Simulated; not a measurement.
# The 1T-NiCl2 monolayer between two gates

Aim: charge, voltage and capacitance of the 1T-NiCl2 monolayer in a field-effect set-up.

Method: plane-wave DFT, PBE-D3(BJ), built-in PAW.

## Step 1: The structure

The cell holds 3 atoms: 2 Cl and 1 Ni. Its edges and angles: a = 3.500 Å, b = 3.500 Å, c = 34.629 Å, α = 90.0°, β = 90.0°, γ = 120.0°. Vacuum lies along c.

## Step 2: Relaxing the slab

The starting cell is a guess, so the in-plane lattice and the atoms are relaxed first, with the slab cut off from its images along the normal.

File input.yaml:

```yaml
crystal:
  lattice:
    - [3.5, 0.0, 0.0]
    - [-1.75, 3.0310889132, 0.0]
    - [0.0, 0.0, 34.6288692311]
  atoms:
    - { symbol: Cl, position: [0.6666666667, 0.3333333333, 0.4735932869] }
    - { symbol: Ni, position: [0.0, 0.0, 0.5], spin: 2.0 }
    - { symbol: Cl, position: [0.3333333333, 0.6666666667, 0.5264067131] }
  periodic: [true, true, false]
magnetization:
  spin_polarized: true
kpoints:
  mp_grid: { grid: [12, 12, 1] }
hamiltonian:
  xc: pbe
  dispersion: d3bj
scf:
  occupations: { method: fermi_dirac, width: 0.05 }
  convergence: { dr2_threshold: 1.0e-09 }
relax:
  f_tol: 0.004
  max_steps: 90
  cell: {}
output:
  write_potential: true
  write_density: true
  volumetric_format: npy
```

Run with:

```
$ dft run input.yaml --threads 8 --pin off --max-ram 12288MiB --backend cpu --events-out ev --progress --plain --runs-dir out
```

Numbers of over 12 decimals in the logs are rounded to 6 here.

Output:

```text
Warning: relax.cell: scf.convergence.dr2_threshold = 1e-9 eV is looser than the 2.14404942963e-10 eV advised for a relaxation that steers and ends on the stress (1e-10 eV for each atom of the cell: 3, times the square of relax.cell.stress_2d_tol = 0.05 N/m over 11.8 Å (the atoms' height at the walk's start and 5 Å past either face), 4.227e-2 GPa, over a crystal's default 0.05). What an SCF threshold leaves in a stress goes as its square root, and in the free energy as the threshold itself, and one threshold admits the most on a small cell: [figures from the program's tests cut] Set scf.convergence.dr2_threshold to 2.14404942963e-10 eV or tighter. [rest of the remark cut]
Engine: dft, aarch64-unknown-linux-gnu
Pseudopotentials: kind: paw
Pseudopotential: Cl, paw, valence charge 7, recommended cutoff 420 eV (normal), Cl.paw
Pseudopotential: Ni, paw, valence charge 18, recommended cutoff 420 eV (normal), Ni.paw
Functional definition: PBE
  parameter kappa = 0.804
  parameter beta = 0.066725
  exchange = pbe_x(kappa = kappa, mu = beta*pi^2/3)
  correlation = pbe_c(beta = beta)
Crystal: 3 atoms, lattice volume = 367.371 Å³
Basis set: ecut = 420 eV, 7153 PW (Γ), exchange–correlation on 48×48×480 points (8 copies of the dense FFT grid, shifted against one another)
Bands: 21, of which v1, the nominal top of the filled ones, is band 16 counted from 1 (15 counted from 0)
Symmetry: 12 space group operations
Space group: P-3m1 (ITA 164), of the structure as read, at distance tolerance 7.2e-5 Å
Magnetic group: BNS 164.85 (UNI 1315), of the structure as read, at distance tolerance 7.2e-5 Å
k-points: 19 of 144
Non-local potential: Cl, projectors of the file, l = 0: 2, l = 1: 2, l = 2: 2
Non-local potential: Ni, projectors of the file, l = 0: 3, l = 1: 2, l = 2: 3, l = 3: 1
PAW form: soft (Blöchl's): semilocal exchange-correlation on the pseudo side does not see the compensation charge
PAW one-centre angular grid: Cl, 110 points (default); XC on 64 Gauss nodes
PAW one-centre angular grid: Ni, 590 points (default); XC on 64 Gauss nodes
Initial density: superposition of atomic densities (neutral atoms: chi_scale 0, normalization atom)
Starting moments: Σ|m| = 2 μB on 1 of 3 sites
Initial wavefunctions: pseudopotential atomic-orbital guess
Functional: x = pbe(κ = 0.804, μ = 0.219515), c = pbe(β = 0.066725)
iter 1 solved again at ethr=1.83e-3 eV; its pass at ethr=3.10e-3 eV (dr2=5.85e-1 eV) is discarded
SCF iter   1: F=—  HF=-7998.110691 eV  |F-HF|=—  |Δ(HF+E_count)|=         —  Δρ=1.85e-2 (↑8.45e-3 ↓1.85e-2)  dr2=5.77e-1  dr2_m=3.48e-1  M=2.000 μB ∫|m|=2.027 μB  β_m=0.30  ethr=1.83e-3  ⟨swp⟩=1.1  Hψ=7943  notcnv=0
Mixer restart at iter 1: flushing history
preconditioner: auto → Resta (q_TF=auto, 1.816 Å⁻¹)  ε∞=1.7  [insulator: Δε(μ)=0.776 eV  Ē_g=11.394 eV  σ=0.050 eV  W_gap=1.00  n_scr=20 (ndim 8)  ℏωp=9.5 eV  f_vac=0.837  D(μ)=0.00/eV (n_scr^D=0)  ε∞_Penn≈1.7  vacuum switching on, ρ_ref=9.4e-3 e/Å³]
spin=Collinear: Resta preconditioning applied to the charge; magnetization (m = ρ↑ − ρ↓) channel mixes plain (no charge-response kernel on spin).
SCF iter   2: F=—  HF=-7998.457034 eV  |F-HF|=—  |Δ(HF+E_count)|=   3.46e-1  Δρ=1.44e-2 (↑5.50e-3 ↓1.44e-2)  dr2=2.74e-1  dr2_m=2.18e-1  M=2.000 μB ∫|m|=2.028 μB  β_m=0.61  ethr=1.80e-3  ⟨swp⟩=3.0  Hψ=1158  notcnv=0
SCF iter   3: F=—  HF=-7999.660698 eV  |F-HF|=—  |Δ(HF+E_count)|=         —  Δρ=8.14e-3 (↑8.14e-3 ↓3.87e-3)  dr2=2.21e-1  dr2_m=3.49e-2  M=2.000 μB ∫|m|=2.043 μB  β_m=0.61  ethr=8.57e-4  ⟨swp⟩=5.5  Hψ=2541  notcnv=0  defer=1
SCF iter   4: F=—  HF=-7999.735721 eV  |F-HF|=—  |Δ(HF+E_count)|=   7.50e-2  Δρ=1.12e-2 (↑4.39e-3 ↓1.12e-2)  dr2=6.01e-1  dr2_m=4.37e-2  M=1.999 μB ∫|m|=2.046 μB  β_m=0.47  ethr=6.91e-4  ⟨swp⟩=3.4  Hψ=2275  notcnv=0
SCF iter   5: F=—  HF=-7999.635961 eV  |F-HF|=—  |Δ(HF+E_count)|=   9.98e-2  Δρ=2.22e-3 (↑2.22e-3 ↓1.32e-3)  dr2=2.54e-3  dr2_m=9.78e-3  M=2.000 μB ∫|m|=2.049 μB  β_m=0.59  ethr=6.91e-4  ⟨swp⟩=3.8  Hψ=2007  notcnv=0
SCF iter   6: F=—  HF=-7999.646300 eV  |F-HF|=—  |Δ(HF+E_count)|=   1.03e-2  Δρ=6.78e-4 (↑2.39e-4 ↓6.78e-4)  dr2=7.03e-4  dr2_m=6.25e-4  M=1.999 μB ∫|m|=2.054 μB  β_m=0.66  ethr=7.93e-6  ⟨swp⟩=3.5  Hψ=2304  notcnv=0
SCF iter   7: F=—  HF=-7999.646524 eV  |F-HF|=—  |Δ(HF+E_count)|=   2.25e-4  Δρ=1.43e-4 (↑1.43e-4 ↓1.00e-4)  dr2=1.19e-4  dr2_m=4.51e-6  M=1.999 μB ∫|m|=2.055 μB  β_m=0.76  ethr=2.20e-6  ⟨swp⟩=3.6  Hψ=1711  notcnv=0
SCF iter   8: F=—  HF=-7999.646503 eV  |F-HF|=—  |Δ(HF+E_count)|=   2.16e-5  Δρ=1.70e-5 (↑1.10e-5 ↓1.70e-5)  dr2=1.33e-6  dr2_m=4.69e-7  M=1.999 μB ∫|m|=2.055 μB  β_m=0.73  ethr=3.72e-7  ⟨swp⟩=3.0  Hψ=1491  notcnv=0
SCF iter   9: F=—  HF=-7999.646503 eV  |F-HF|=—  |Δ(HF+E_count)|=   5.30e-7  Δρ=4.70e-6 (↑3.54e-6 ↓4.70e-6)  dr2=7.59e-8  dr2_m=4.54e-8  M=1.999 μB ∫|m|=2.055 μB  β_m=0.71  ethr=4.15e-9  ⟨swp⟩=3.6  Hψ=1928  notcnv=0
SCF iter  10: F=—  HF=-7999.646503 eV  |F-HF|=—  |Δ(HF+E_count)|=   3.18e-8  Δρ=1.43e-6 (↑6.62e-7 ↓1.43e-6)  dr2=9.08e-9  dr2_m=1.66e-9  M=1.999 μB ∫|m|=2.055 μB  β_m=0.85  ethr=2.37e-10  ⟨swp⟩=3.1  Hψ=1616  notcnv=0
SCF iter  11: F=—  HF=-7999.646503 eV  |F-HF|=—  |Δ(HF+E_count)|=   1.16e-8  Δρ=5.54e-7 (↑1.13e-7 ↓5.54e-7)  dr2=7.74e-10  dr2_m=2.75e-10  M=1.999 μB ∫|m|=2.055 μB  β_m=0.86  ethr=2.84e-11  ⟨swp⟩=3.0  Hψ=1574  notcnv=0
SCF iter  12: F=-7999.646503 eV  HF=-7999.646503 eV  |F-HF|=9.19e-11  |Δ(HF+E_count)|=  7.19e-10  Δρ=9.88e-8 (↑3.64e-8 ↓9.88e-8)  dr2=4.52e-11  dr2_m=8.92e-12  M=1.999 μB ∫|m|=2.055 μB  ethr=2.42e-12  ⟨swp⟩=7.7  Hψ=6024  notcnv=0
SCF 1 converged in 12 iterations: F = -7999.646503 eV  dr2 = 4.52e-11
  greatest PAW one-centre occupation: 1.002 electrons in one spin orbital (limit 2), on the Ni atom at site 1 (counted from 0), in its partial waves of l = 1
relax step   1: F+E_penalty+E_count = -7999.64650337 eV  Δ(F+E_penalty+E_count) = +0.000e0 eV  max|allowed force component| = 4.395e0 eV/Å  Δτ_max = 0.0000 Å  P = +11.065 N/m  Ω = 367.371 Å³  fix = [c, alpha, beta]  reactions: c +0.000 N/m  (12 SCF iters, accepted)
Crystal: 3 atoms, lattice volume = 366.607 Å³
Basis set: ecut = 420 eV, 7141 PW (Γ), exchange–correlation on 48×48×480 points (8 copies of the dense FFT grid, shifted against one another)
Initial density: handed on by an earlier stage of this run
Starting moments: Σ|m| = 2 μB on 1 of 3 sites; this step starts from the density that it was given
Initial wavefunctions: those handed on with the density
iter 1 solved again at ethr=1.40e-4 eV; its pass at ethr=3.10e-3 eV (dr2=4.47e-2 eV) is discarded
[...]
relax step   5: F+E_penalty+E_count = -8001.17154171 eV  Δ(F+E_penalty+E_count) = -5.921e-4 eV  max|allowed force component| = 5.983e-3 eV/Å  Δτ_max = 0.0051 Å  P = +0.116 N/m  Ω = 356.713 Å³  energy of the carried Pulay correction = +2.933e-4 eV  fix = [c, alpha, beta]  reactions: c +0.000 N/m  (8 SCF iters, accepted)
[...]
relax step   6: F+E_penalty+E_count = -8001.17161342 eV  Δ(F+E_penalty+E_count) = -7.172e-5 eV  max|allowed force component| = 3.303e-3 eV/Å  Δτ_max = 0.0002 Å  P = +0.028 N/m  Ω = 357.423 Å³  energy of the carried Pulay correction = +2.735e-4 eV  fix = [c, alpha, beta]  reactions: c +0.000 N/m  (8 SCF iters, accepted)
Initial wavefunctions: pseudopotential atomic-orbital guess (no wavefunctions were taken with the density)
iter 1 solved again at ethr=2.00e-6 eV; its pass at ethr=3.10e-3 eV (dr2=6.41e-4 eV) is discarded
SCF iter   1: F=—  HF=-8001.171360 eV  |F-HF|=—  |Δ(HF+E_count)|=         —  Δρ=1.94e-5 (↑6.09e-6 ↓1.94e-5)  dr2=1.71e-6  dr2_m=2.07e-7  M=2.000 μB ∫|m|=2.072 μB  β_m=0.65  ethr=2.00e-6  ⟨swp⟩=4.5  Hψ=9558  notcnv=0
eigensolver tolerance schedule: the retry pair's looser diagonalisation over-reported the residual by 372.73 of it (diagonalisation noise at 0.32 of the residual, at the tolerance the schedule requests for it); recorded, not acted on — ethr = c·dr2/N_el stays at c = 1.0e-1
preconditioner: auto → Resta (q_TF=auto, 1.825 Å⁻¹)  ε∞=1.8  [insulator: Δε(μ)=1.185 eV  Ē_g=10.734 eV  σ=0.050 eV  W_gap=1.00  n_scr=20 (ndim 8)  ℏωp=9.6 eV  f_vac=0.820  D(μ)=0.00/eV (n_scr^D=0)  ε∞_Penn≈1.8  vacuum switching on, ρ_ref=8.4e-3 e/Å³]
spin=Collinear: Resta preconditioning applied to the charge; magnetization (m = ρ↑ − ρ↓) channel mixes plain (no charge-response kernel on spin).
SCF iter   2: F=—  HF=-8001.171324 eV  |F-HF|=—  |Δ(HF+E_count)|=   3.66e-5  Δρ=3.14e-6 (↑3.14e-6 ↓2.96e-6)  dr2=1.03e-7  dr2_m=5.45e-9  M=2.000 μB ∫|m|=2.072 μB  β_m=0.54  ethr=5.36e-9  ⟨swp⟩=3.7  Hψ=1994  notcnv=0
SCF iter   3: F=—  HF=-8001.171324 eV  |F-HF|=—  |Δ(HF+E_count)|=   5.33e-7  Δρ=4.71e-6 (↑4.71e-6 ↓2.22e-6)  dr2=6.16e-8  dr2_m=1.01e-8  M=2.000 μB ∫|m|=2.072 μB  β_m=0.50  ethr=3.23e-10  ⟨swp⟩=3.0  Hψ=1680  notcnv=0
SCF iter   4: F=—  HF=-8001.171324 eV  |F-HF|=—  |Δ(HF+E_count)|=   6.97e-8  Δρ=4.34e-6 (↑7.22e-7 ↓4.34e-6)  dr2=5.98e-8  dr2_m=1.88e-8  M=2.000 μB ∫|m|=2.072 μB  β_m=0.50  ethr=1.92e-10  ⟨swp⟩=2.3  Hψ=1459  notcnv=0
SCF iter   5: F=—  HF=-8001.171324 eV  |F-HF|=—  |Δ(HF+E_count)|=   2.02e-7  Δρ=2.32e-6 (↑1.83e-6 ↓2.32e-6)  dr2=6.02e-9  dr2_m=1.26e-8  M=2.000 μB ∫|m|=2.072 μB  β_m=0.75  ethr=1.87e-10  ⟨swp⟩=3.2  Hψ=1602  notcnv=0
SCF iter   6: F=—  HF=-8001.171325 eV  |F-HF|=—  |Δ(HF+E_count)|=   1.03e-7  Δρ=1.13e-6 (↑4.56e-7 ↓1.13e-6)  dr2=1.17e-8  dr2_m=5.61e-10  M=2.000 μB ∫|m|=2.072 μB  β_m=0.72  ethr=1.88e-11  ⟨swp⟩=3.6  Hψ=1976  notcnv=0
SCF iter   7: F=—  HF=-8001.171325 eV  |F-HF|=—  |Δ(HF+E_count)|=   2.64e-8  Δρ=5.72e-7 (↑1.37e-7 ↓5.72e-7)  dr2=1.73e-9  dr2_m=1.90e-10  M=2.000 μB ∫|m|=2.072 μB  β_m=0.74  ethr=1.88e-11  ⟨swp⟩=3.0  Hψ=1529  notcnv=0
SCF iter   8: F=—  HF=-8001.171325 eV  |F-HF|=—  |Δ(HF+E_count)|=   4.78e-9  Δρ=4.46e-8 (↑2.58e-8 ↓4.46e-8)  dr2=5.77e-12  dr2_m=2.92e-12  M=2.000 μB ∫|m|=2.072 μB  β_m=0.87  ethr=5.42e-12  ⟨swp⟩=2.8  Hψ=1610  notcnv=0
SCF iter   9: F=-8001.171325 eV  HF=-8001.171325 eV  |F-HF|=3.18e-11  |Δ(HF+E_count)|=  5.60e-10  Δρ=4.21e-8 (↑4.34e-9 ↓4.21e-8)  dr2=6.50e-12  dr2_m=1.65e-12  M=2.000 μB ∫|m|=2.072 μB  ethr=1.00e-12  ⟨swp⟩=10.6  Hψ=5857  notcnv=0
SCF 7 converged in 9 iterations: F = -8001.171325 eV  dr2 = 6.50e-12
relax step   7: F+E_penalty+E_count = -8001.17132455 eV  Δ(F+E_penalty+E_count) = +2.889e-4 eV  max|allowed force component| = 3.302e-3 eV/Å  Δτ_max = 0.0000 Å  P = +0.030 N/m  Ω = 357.423 Å³  fix = [c, alpha, beta]  reactions: c +0.000 N/m  stress off target by 3.03e-2 N/m on what of the cell is left free  SCF on the basis re-selected at this cell (its energy is not comparable with the rows above)  (9 SCF iters)
basis re-selected at this cell: Δ(F+E_penalty+E_count) = +2.889e-4 eV, ΔP = +0.002 N/m vs the last step (what re-selecting the basis moved, of the pressure what is left beyond the Pulay correction that the steps carried, after the strain that the cell walked since its last selection, with what the two solves' SCF thresholds leave and, on support functions, any second-order correction that the steps lacked; it is no m [...]
WARN: The output density's exchange-correlation potential varies sharply where the density is thin. Do not read a vacuum level from v_tot or v_xc, or from such a field of the output density. On a cell that repeats whose density bears no net charge and no dipole along the vacuum's axis use v_es (v_loc + v_h of the components); under efield.dipole_correction with no amplitude use v_es + v_field, which holds any externa [...]
SCF converged after 9 iterations
Magnetization: 2.0000 μB (17.0000 up, 15.0000 down)
Absolute magnetization: 2.0708 μB (∫|ρ↑−ρ↓|, with the PAW one-centre terms)
Spin contamination: 0.0029 ħ² per cell (⟨S²⟩ above its minimum at these occupations)
Per-site moments (μB) at R_I (Å): [(0.210633, 0.985377), (1.474334, 0.985377), (0.210633, 0.985377)]
Free energy (F): -8001.171325 eV
Harris-Foulkes:  -8001.171325 eV  (|F-HF|=3.18e-11)
Internal energy: -8001.171324 eV  (E = F + TS)
E sigma→0 (E₀):  -8001.171324 eV
Entropy (-TS):   -0.000001 eV (-0.000 meV/atom)
Fermi energy:    -6.001868 eV
--- Per-component energies (eV) ---
  E_band       = -904.322855
  E_kinetic    = 599.275342
  E_local      = -72630.950748  (includes V_loc(G=0)·N_el)
  E_nonlocal   = 699.531643
  E_hartree    = 35651.126729
  E_xc         = -296.216673
  E_vxc        = -349.642638  (∫ρ·V_xc dr)
  E_paw        = -2952.067275  (= ΣΔE_a)
  E_vpaw       = -524.790259  (= ΣTr[D̂ρ^β])
  E_aug_tail   = 0.000686  (compensation charges beyond the density's cutoff)
  E_ewald      = 30928.676794
  E_disp       = -0.547822  (pairwise vdW)
  E_smearing   = -0.000001  (= −TS)
  E_closure    = -0.000000  (closes the sum)
  Σ components = -8001.171325   (vs F -8001.171325, Δ=0.00e0)
--- Forces (eV/Å), atoms counted from 1 ---
  atom   1  Cl     0.00000000     0.00000000     0.00330152
  atom   2  Ni     0.00000000     0.00000000     0.00000000
  atom   3  Cl     0.00000000    -0.00000000    -0.00330152
  max |Σ_I F_I| component: 8.67e-19 eV/Å
--- 2D stress c σ (N/m, compression-positive) ---
        0.030275       0.000000       0.000000
        0.000000       0.030275       0.000000
        0.000000       0.000000       0.000000
  P = ½ c Tr σ = 0.0303 N/m
--- Band table (eV; the first three rows and the last of 38) ---
  k-point 0 ↑: bands = [... 12 lower, -8.1699, -8.1699, -7.9044, -6.5501, -6.5501, -1.6764, -0.5185, -0.1650, ... 1 higher]
  k-point 1 ↑: bands = [... 12 lower, -8.2354, -8.0041, -7.7630, -6.7472, -6.5996, -1.4232, -0.3614, 0.0969, ... 1 higher]
  k-point 2 ↑: bands = [... 12 lower, -8.2768, -7.8483, -7.6797, -7.1295, -6.7021, -0.8260, -0.0661, 0.3235, ... 1 higher]
  k-point 18 ↓: bands = [... 12 lower, -7.2997, -7.0131, -7.0131, -5.2081, -5.2081, 0.0856, 2.1892, 2.1892, ... 1 higher]
  the weakly bound empty levels are not read free of the cell's end (no_gap_told)
--- Relaxed structure (6 steps of the walk, 6 accepted, 1 SCFs on fresh bases) ---
  F+E_penalty+E_count = -8001.17132455 eV   max|allowed force component| = 3.302e-3 eV/Å   (the final SCF, on the basis selected at the relaxed cell)
  cell:  # Å, volume = 357.4232 Å³
    - [3.452287, 0, 0]
    - [-1.726144, 2.989768, 0]
    - [0, 0, 34.6288692311]
  atoms:
    - { symbol: Cl, position: [0.666667, 0.333333, 0.461978] }
    - { symbol: Ni, position: [0, 0, 0.500000] }
    - { symbol: Cl, position: [0.333333, 0.666667, 0.538022] }
```

The job ended after 17 s (8 threads of Arm Neoverse V2, shared host; peak memory 1 GiB; 2 min of CPU time).

The steps of the relaxation:

| step | energy less that of the first step (eV) | largest force component (eV/Å) | volume (Å³) |
| --- | --- | --- | --- |
| 1 | 0.0000 | 4.3947 | 367.37 |
| 2 | -1.1895 | 1.8496 | 366.61 |
| 3 | -1.5108 | 0.3523 | 357.22 |
| 4 | -1.5244 | 0.0598 | 355.98 |
| 5 | -1.5250 | 0.0060 | 356.71 |
| 6 | -1.5251 | 0.0033 | 357.42 |
| 7* | -1.5248 | 0.0033 | 357.42 |

Relaxation steps marked * repeat the geometry before them on a plane-wave basis chosen anew for their cell, so energy and pressure can jump there.

The run keeps the 12 symmetry operations that it works with, so distortions that break them were not tested.

| cell as run | before | after | change |
| --- | --- | --- | --- |
| a (Å) | 3.500 | 3.452 | -1.4 % |
| b (Å) | 3.500 | 3.452 | -1.4 % |

The atoms that moved most (Å, along periodic axes as changes of fractional coordinates times the final cell, across vacuum about the mean position):

| atom | dx | dy | dz | length |
| --- | --- | --- | --- | --- |
| Cl1 | 0.000 | 0.000 | -0.402 | 0.402 |
| Cl3 | 0.000 | 0.000 | 0.402 | 0.402 |

Final coordinates:

```xyz
3
Lattice="3.4523 0.0000 0.0000 -1.7261 2.9898 0.0000 0.0000 0.0000 34.6289" Properties=species:S:1:pos:R:3
Cl    1.7261    0.9966   15.9978
Ni    0.0000    0.0000   17.3144
Cl    0.0000    1.9932   18.6311
```

Numbers from this step:

```
total moment : 2.000 μB
site moments : 0.2106, 1.474, 0.2106 μB
```

Site moment by atom:

| atom | site moment (μB) |
| --- | --- |
| Cl1 | 0.21 |
| Ni2 | 1.47 |
| Cl3 | 0.21 |

The lattice constant a goes from 3.500 to 3.452 Å.

(Continued in part 2 of 3.)

[Logs are printed without paths, hosts, clocks, repeated set-up lines and the standing remarks that a program may print on its own settings, such as how far it seeks lower states.]

[Hosts, paths, dates, database ids (printed as entryN), source tags and the programs' standing remarks are cut or masked in the printed files.]

[Maps of the electrostatic potential energy from the program leave out the sawtooth potential of an applied field or a dipole correction, so their vacuum need not be flat; planar profiles and work functions include it.]
